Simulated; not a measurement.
**Sn2C (model cell, started as cuprite): following an unstable mode**

Which phase does Sn2C (model cell, started as cuprite) fall into along its unstable mode, and how much energy does it gain?

Calculated with an electronic-structure code; DFT PBEsol, scalar-relativistic, plane waves, PAW.

Report form: the programs' logs are mostly left out.

The structure was built from a prototype and need not be the compound's stable phase.

## Step 1: Starting point

It takes space group Pn-3m (No. 224, cubic). The conventional cell has a = 5.021 Å, b = 5.021 Å, c = 5.021 Å, α = 90.00°, β = 90.00°, γ = 90.00°. C has 4 Sn at 2.17 Å nearest. Sn has 2 C at 2.17 Å nearest. Farther neighbours are not listed.

Coordinates:

```cif
data_structure
_symmetry_space_group_name_H-M 'P 1'
_symmetry_Int_Tables_number 1
_cell_length_a 5.0213
_cell_length_b 5.0213
_cell_length_c 5.0213
_cell_angle_alpha 90.000
_cell_angle_beta 90.000
_cell_angle_gamma 90.000
_cell_volume 126.60
loop_
_atom_site_label
_atom_site_type_symbol
_atom_site_fract_x
_atom_site_fract_y
_atom_site_fract_z
_atom_site_occupancy
C1 C 0.00000 0.00000 0.00000 1
C2 C 0.50000 0.50000 0.50000 1
Sn3 Sn 0.25000 0.25000 0.25000 1
Sn4 Sn 0.75000 0.75000 0.25000 1
Sn5 Sn 0.75000 0.25000 0.75000 1
Sn6 Sn 0.25000 0.75000 0.75000 1
```

## Step 2: The dispersion

The cell comes from relaxations at this level that are not shown. Stability and thermal properties need the whole zone. Linear response on a 2×2×2 q mesh gives force constants as far as a supercell of that size would.

Input file input.yaml:

```yaml
crystal:
  lattice:
    - [5.0213021337, 0.0, 0.0]
    - [0.0, 5.0213021337, 0.0]
    - [0.0, 0.0, 5.0213021337]
  atoms:
    - { symbol: C, position: [0.0, 0.0, 0.0] }
    - { symbol: C, position: [0.5, 0.5, 0.5] }
    - { symbol: Sn, position: [0.25, 0.25, 0.25] }
    - { symbol: Sn, position: [0.75, 0.75, 0.25] }
    - { symbol: Sn, position: [0.75, 0.25, 0.75] }
    - { symbol: Sn, position: [0.25, 0.75, 0.75] }
kpoints:
  mp_grid: { grid: [8, 8, 8] }
hamiltonian:
  xc: pbesol
scf:
  occupations: { method: methfessel_paxton, width: 0.2 }
output:
  eigenvalues: true
phonons:
  method: dfpt
  qmesh: [2, 2, 2]
  temperatures: { t_max: 1000, t_step: 50 }
  qpath:
    path:
      - [[0.0, 0.0, 0.0], [0.0, 0.5, 0.0], [0.5, 0.5, 0.0], [0.0, 0.0, 0.0], [0.5, 0.5, 0.5], [0.0, 0.5, 0.0]]
      - [[0.5, 0.5, 0.5], [0.5, 0.5, 0.0]]
    npoints: 10
```

On the command line:

```bash
dft run input.yaml --threads 8 --pin off --max-ram 14336MiB --backend cpu --events-out ev --progress --plain --runs-dir out
```

Elapsed: 2.1 min, on 8 threads of Arm Neoverse V2, shared host; peak memory 3.4 GiB.

This step gave:

- volume per atom: 21.10 Å³
- gap on the k-mesh: 0 eV
- sum-rule residual before enforcement: 3.88e-6 eV/Å²
- lowest frequency on the path: -184.3 cm⁻¹
- point group: m-3m
- highest frequency on the path or at a solved wavevector: 535.2 cm⁻¹
- highest optical mode at the zone centre (no LO-TO term): 501.7 cm⁻¹
- lowest optical zone-centre mode: -92.19 cm⁻¹
- lowest mode on the q mesh (acoustic modes at Γ apart): -184.3 cm⁻¹

Frequencies (cm⁻¹) solved at each irreducible wavevector; negative means imaginary. Frequencies by wavevector, by row:

| q in reciprocal lattice units | star | mode 1 | mode 2 | mode 3 | mode 4 | mode 16 | mode 17 | mode 18 |
| --- | --- | --- | --- | --- | --- | --- | --- | --- |
| 0 0 0 | 1 | -92.2 | -92.2 | -92.2 | -77.8 | 501.7 | 501.7 | 501.7 |
| 0 0 -0.5 | 3 | -92.7 | -92.7 | -74.2 | -74.2 | 428 | 531.6 | 531.6 |
| 0 -0.5 -0.5 | 3 | -184.3 | -184.3 | -81.5 | -81.5 | 441 | 512.2 | 512.2 |
| -0.5 -0.5 -0.5 | 1 | -137.9 | -137.9 | -137.9 | -81.8 | 496.2 | 496.2 | 496.2 |

Interpolated from a 2×2×2 q mesh. Phonon branches along the path, in cm⁻¹:

| point | branch 1 | branch 2 | branch 3 | branch 4 | branch 15 | branch 16 | branch 17 | branch 18 |
| --- | --- | --- | --- | --- | --- | --- | --- | --- |
| Γ | -92 | -92 | -92 | -78 | 362 | 502 | 502 | 502 |
| halfway | -94 | -84 | -84 | -84 | 381 | 479 | 518 | 518 |
| X | -93 | -93 | -74 | -74 | 428 | 428 | 532 | 532 |
| halfway | -130 | -130 | -89 | -89 | 432 | 432 | 526 | 526 |
| M | -184 | -184 | -82 | -82 | 441 | 441 | 512 | 512 |
| halfway | -108 | -104 | -90 | -88 | 395 | 471 | 517 | 526 |
| Γ | -92 | -92 | -92 | -78 | 362 | 502 | 502 | 502 |
| halfway | -118 | -118 | -104 | -84 | 338 | 506 | 510 | 510 |
| R | -138 | -138 | -138 | -82 | 378 | 496 | 496 | 496 |
| halfway | -138 | -126 | -124 | -86 | 352 | 487 | 502 | 527 |
| X | -93 | -93 | -74 | -74 | 428 | 428 | 532 | 532 |
| jump to R | -138 | -138 | -138 | -82 | 378 | 496 | 496 | 496 |
| halfway | -154 | -154 | -114 | -82 | 399 | 480 | 510 | 510 |
| M | -184 | -184 | -82 | -82 | 441 | 441 | 512 | 512 |

Symmetry leaves 4 wavevectors to solve. The lowest mode among them, the acoustic zeros apart, lies at q = (0, -0.5, -0.5) and is imaginary, 184.3i cm⁻¹, so the energy falls along it.

## Step 3: The mode frozen in, largest atomic shift 0 Å

The mode followed lies at q = (-0.5, -0.5, -0.5) with frequency 137.9i cm⁻¹ and is 3-fold degenerate, one of the unstable modes though not the softest. At small amplitude the distorted cell has space group no. 166 by a symmetry search on the positions. The undistorted cell that holds it gives the zero of energy on the same k mesh.

System of this step: Sn2C (model cell, started as cuprite). It takes space group Pn-3m (No. 224, cubic). Conventional cell: a = 5.021 Å, b = 5.021 Å, c = 5.021 Å, α = 90.00°, β = 90.00°, γ = 90.00°. C has 4 Sn at 2.17 Å nearest. Nearest to Sn lie 2 C at 2.17 Å. Farther neighbours are not listed.

Input file input.yaml:

```yaml
crystal:
  lattice:
    - [5.0213021337, 5.0213021337, 0.0]
    - [5.0213021337, 0.0, 5.0213021337]
    - [5.0213021337, 0.0, -5.0213021337]
  atoms:
    - { symbol: C, position: [0.0, 0.0, 0.0] }
    - { symbol: C, position: [0.0, 0.5, 0.5] }
    - { symbol: C, position: [0.5, 0.25, 0.75] }
    - { symbol: C, position: [0.5, 0.75, 0.25] }
    - { symbol: Sn, position: [0.25, 0.125, 0.875] }
    - { symbol: Sn, position: [0.25, 0.625, 0.375] }
    - { symbol: Sn, position: [0.75, 0.125, 0.875] }
    - { symbol: Sn, position: [0.75, 0.625, 0.375] }
    - { symbol: Sn, position: [0.25, 0.625, 0.875] }
    - { symbol: Sn, position: [0.25, 0.125, 0.375] }
    - { symbol: Sn, position: [0.75, 0.125, 0.375] }
    - { symbol: Sn, position: [0.75, 0.625, 0.875] }
kpoints:
  mp_grid: { grid: [8, 8, 8] }
hamiltonian:
  xc: pbesol
scf:
  occupations: { method: methfessel_paxton, width: 0.2 }
output:
  forces: true
  stress: true
  eigenvalues: true
```

It took 3.9 s on 8 threads; peak memory 1.3 GiB.

This step gave:

```yaml
pressure: -0.02680 GPa
energy_from_the_undistorted_cell: 0 meV/atom
```

The run ends at a pressure of -0.03 GPa.

## Step 4: The mode frozen in, largest atomic shift 0.32 Å

The atoms are moved along the unstable eigenvector, the largest shift by 0.32 Å, with the cell fixed.

Input file input.yaml:

```yaml
crystal:
  lattice:
    - [5.0213021337, 5.0213021337, 0.0]
    - [5.0213021337, 0.0, 5.0213021337]
    - [5.0213021337, 0.0, -5.0213021337]
  atoms:
    - { symbol: C, position: [-0.0367936605, 0.0183968303, -0.0183968303] }
    - { symbol: C, position: [0.0367936605, 0.4816031697, 0.5183968303] }
    - { symbol: C, position: [0.4632063395, 0.2683968303, 0.7316031697] }
    - { symbol: C, position: [0.5367936605, 0.7316031697, 0.2683968303] }
    - { symbol: Sn, position: [0.2634181665, 0.1019495605, 0.8980504395] }
    - { symbol: Sn, position: [0.2365818335, 0.6480504395, 0.3519495605] }
    - { symbol: Sn, position: [0.7307354541, 0.134632273, 0.865367727] }
    - { symbol: Sn, position: [0.7692645459, 0.615367727, 0.384632273] }
    - { symbol: Sn, position: [0.2634181665, 0.634632273, 0.8980504395] }
    - { symbol: Sn, position: [0.2365818335, 0.115367727, 0.3519495605] }
    - { symbol: Sn, position: [0.796100879, 0.1019495605, 0.365367727] }
    - { symbol: Sn, position: [0.703899121, 0.6480504395, 0.884632273] }
kpoints:
  mp_grid: { grid: [8, 8, 8] }
hamiltonian:
  xc: pbesol
scf:
  occupations: { method: methfessel_paxton, width: 0.2 }
output:
  forces: true
  stress: true
  eigenvalues: true
```

It took 9 s on 8 threads; peak memory 1.7 GiB.

This step gave:

```yaml
pressure: 0.4656 GPa
energy_from_the_undistorted_cell: -34.95 meV/atom
```

The energy, extrapolated to zero smearing, is -34.95 meV/atom against the undistorted cell.

The run ends at a pressure of 0.47 GPa, with forces up to 2.2 eV/Å.

## Step 5: Energy along the mode, all amplitudes (two of the runs are shown above)

An imaginary frequency means negative curvature, so the energy should fall and then rise again as anharmonic terms take over.

This step gave:

```yaml
depth_at_the_lowest_point_sampled: 34.95 meV/atom
largest_atomic_shift_at_that_point: 0.32 Å
```

The energy from the parent by largest atomic shift:

| largest atomic shift (Å) | energy from the parent (meV/atom) |
| --- | --- |
| 0.000 | 0 |
| 0.040 | -2.10 |
| 0.080 | -7.61 |
| 0.140 | -19.2 |
| 0.220 | -34.1 |
| 0.320 | -35.0 |
| 0.450 | 33.2 |

Displacement at unit largest shift by atom:

| atom | x (Å) | y (Å) | z (Å) | size |
| --- | --- | --- | --- | --- |
| C1 | -0.577 | -0.577 | 0.577 | 0.999 |
| C2 | 0.577 | 0.577 | -0.577 | 0.999 |
| C3 | -0.577 | -0.577 | 0.577 | 0.999 |
| C4 | 0.577 | 0.577 | -0.577 | 0.999 |
| Sn5 | 0.211 | 0.211 | -0.723 | 0.782 |
| Sn6 | -0.211 | -0.211 | 0.723 | 0.782 |
| Sn7 | -0.302 | -0.302 | 0.302 | 0.523 |
| Sn8 | 0.302 | 0.302 | -0.302 | 0.523 |
| Sn9 | 0.723 | 0.211 | -0.211 | 0.782 |
| Sn10 | -0.723 | -0.211 | 0.211 | 0.782 |
| Sn11 | 0.211 | 0.723 | -0.211 | 0.782 |
| Sn12 | -0.211 | -0.723 | 0.211 | 0.782 |

The lowest of the steps tried is at 0.32 Å, 35.0 meV/atom below the parent; the bottom of the well need not coincide with a step.

## Step 6: Relaxing from the distorted cell

Starting from the lowest point found, all atoms and the cell are let go, so that strain and other modes of the same symmetry can join in.

Edit input.yaml of step 4 so:

```diff
@@ -28 +28,6 @@
   eigenvalues: true
+relax:
+  adjacent_minimum: "off"
+  f_tol: 0.002
+  max_steps: 120
+  cell: { stress_tol: 0.03 }
```

The job ended after 4.3 min (8 threads; peak memory 1.8 GiB).

The steps of the relaxation (22 of 25):

| step | energy less that of the first step (eV) | largest force component (eV/Å) | pressure (GPa) | volume (Å³) |
| --- | --- | --- | --- | --- |
| 1 | 0.0000 | 1.2724 | 0.47 | 253.21 |
| 2 | -0.0749 | 0.8302 | 2.30 | 251.54 |
| 3 | -0.3757 | 0.2496 | -0.42 | 255.40 |
| 4 | -0.5836 | 0.2189 | 0.96 | 251.52 |
| 6 | -0.8242 | 0.3068 | -0.56 | 259.93 |
| 7 | -1.0912 | 0.3235 | -1.36 | 260.32 |
| 8 | -1.5096 | 0.6887 | -1.47 | 257.11 |
| 9 | -2.3218 | 1.3768 | -1.98 | 253.44 |
| 10 | -3.5418 | 1.5267 | -1.26 | 250.09 |
| 11 | -2.5881 | 8.8433 | 5.72 | 247.93 |
| 12 | -3.7596 | 1.4031 | 0.32 | 244.75 |
| 14 | -4.1358 | 0.2930 | 0.25 | 251.50 |
| 15 | -4.1615 | 0.3709 | -0.03 | 251.40 |
| 16 | -4.2110 | 0.0545 | 0.17 | 253.02 |
| 17 | -4.2114 | 0.0076 | -0.04 | 253.56 |
| 18 | -4.2116 | 0.0016 | 0.00 | 253.45 |
| 19* | -4.2617 | 0.0503 | 0.18 | 253.45 |
| 20 | -4.2681 | 0.0285 | 0.13 | 254.09 |
| 22 | -4.2681 | 0.0045 | 0.00 | 254.88 |
| 23 | -4.2681 | 0.0058 | 0.01 | 254.88 |
| 24 | -4.2681 | 0.0003 | 0.00 | 254.89 |
| 25* | -4.2695 | 0.0005 | 0.00 | 254.89 |

Relaxation steps marked * repeat the geometry before them on a plane-wave basis chosen anew for their cell, so energy and pressure can jump there. Other such steps can lie between the rows shown. Relaxation step 11 was tried and not accepted.

Forces are held to the 12 operations that the run works with; a distortion that breaks them can't arise in this run.

| cell as run | before | after | change |
| --- | --- | --- | --- |
| a (Å) | 7.101 | 7.784 | +9.6 % |
| b (Å) | 7.101 | 6.582 | -7.3 % |
| c (Å) | 7.101 | 7.784 | +9.6 % |
| β (°) | 60.00 | 50.02 | -16.6 % |
| γ (°) | 60.00 | 64.99 | +8.3 % |
| volume (Å³/atom) | 21.10 | 21.24 | +0.7 % |

The atoms that moved most (Å, as changes of fractional coordinates times the final cell):

| atom | dx | dy | dz | length |
| --- | --- | --- | --- | --- |
| C2 | 0.873 | 0.873 | -0.873 | 1.512 |
| C3 | -0.873 | -0.873 | 0.873 | 1.512 |
| Sn7 | 0.312 | 0.312 | -0.312 | 0.541 |
| Sn8 | -0.312 | -0.312 | 0.312 | 0.541 |
| C1 | 0.194 | 0.194 | -0.194 | 0.336 |
| C4 | -0.194 | -0.194 | 0.194 | 0.336 |
| Sn6 | -0.097 | -0.097 | -0.043 | 0.143 |
| Sn10 | 0.043 | -0.097 | 0.097 | 0.143 |

Final coordinates:

```
C Sn
1.0
     5.47365    5.47365   -0.81942
     4.65423    0.00000    4.65423
     5.47365    0.81942   -5.47365
C Sn
4 8
Direct
  0.99617 0.00192 0.99808
  0.18518 0.40741 0.59259
  0.31482 0.34259 0.65741
  0.50383 0.74808 0.25192
  0.28192 0.10765 0.89235
  0.21808 0.64235 0.35765
  0.78383 0.10808 0.89192
  0.71617 0.64192 0.35808
  0.28192 0.61044 0.89235
  0.21808 0.13956 0.35765
  0.78471 0.10765 0.38956
  0.71529 0.64235 0.86044
```

This step gave:

* pressure: -9.21e-4 GPa
* volume per atom: 21.24 Å³

The distorted start has space group R-3m; the relaxation ends in R-3m.

## Step 7: Results

- unstable mode of the parent: q = (-0.5, -0.5, -0.5), 138i cm⁻¹
- depth at the lowest point sampled: 35.0 meV/atom
- largest atomic shift at that point: 0.32 Å
- space group reached (within 0.01 Å): R-3m
- energy gained over the parent (first relaxation, on the mesh of the frozen mode): 391 meV/atom
- volume per atom, phase reached: 21.2 Å³

**Reading.** Along this mode the structure falls into R-3m, 391 meV/atom below the parent. At the parent's cell the well is 34.95 meV/atom deep on the steps tried, with its lowest point at a shift of 0.32 Å. Relaxing atoms and cell changes the gain by +355.85 meV/atom against the lowest step (energies at zero smearing). Most of the total comes from this relaxation. The modes of the phase reached were not computed on this path. Of the 6 patterns followed to their end from this parent, this one reaches the lowest energy. Each path keeps the symmetry of its pattern, so a lower phase may lie along a pattern not tried. With no gap, or one that is small against the smearing, the frequencies hang on the k mesh and the smearing, most of all near Kohn anomalies. Spin-orbit coupling is left out, which can matter for the heavy elements here. A phonon run warned that its eigensolver left some bands unconverged in a pass. The starting cell was built on a prototype and not taken from a measurement, so the phase need not exist.

[Logs are printed without paths, hosts, clocks, repeated set-up lines and the standing remarks that a program may print on its own settings, such as how far it seeks lower states.]

[Hosts, paths, dates, database ids (printed as entryN), source tags and the programs' standing remarks are cut or masked in the printed files.]
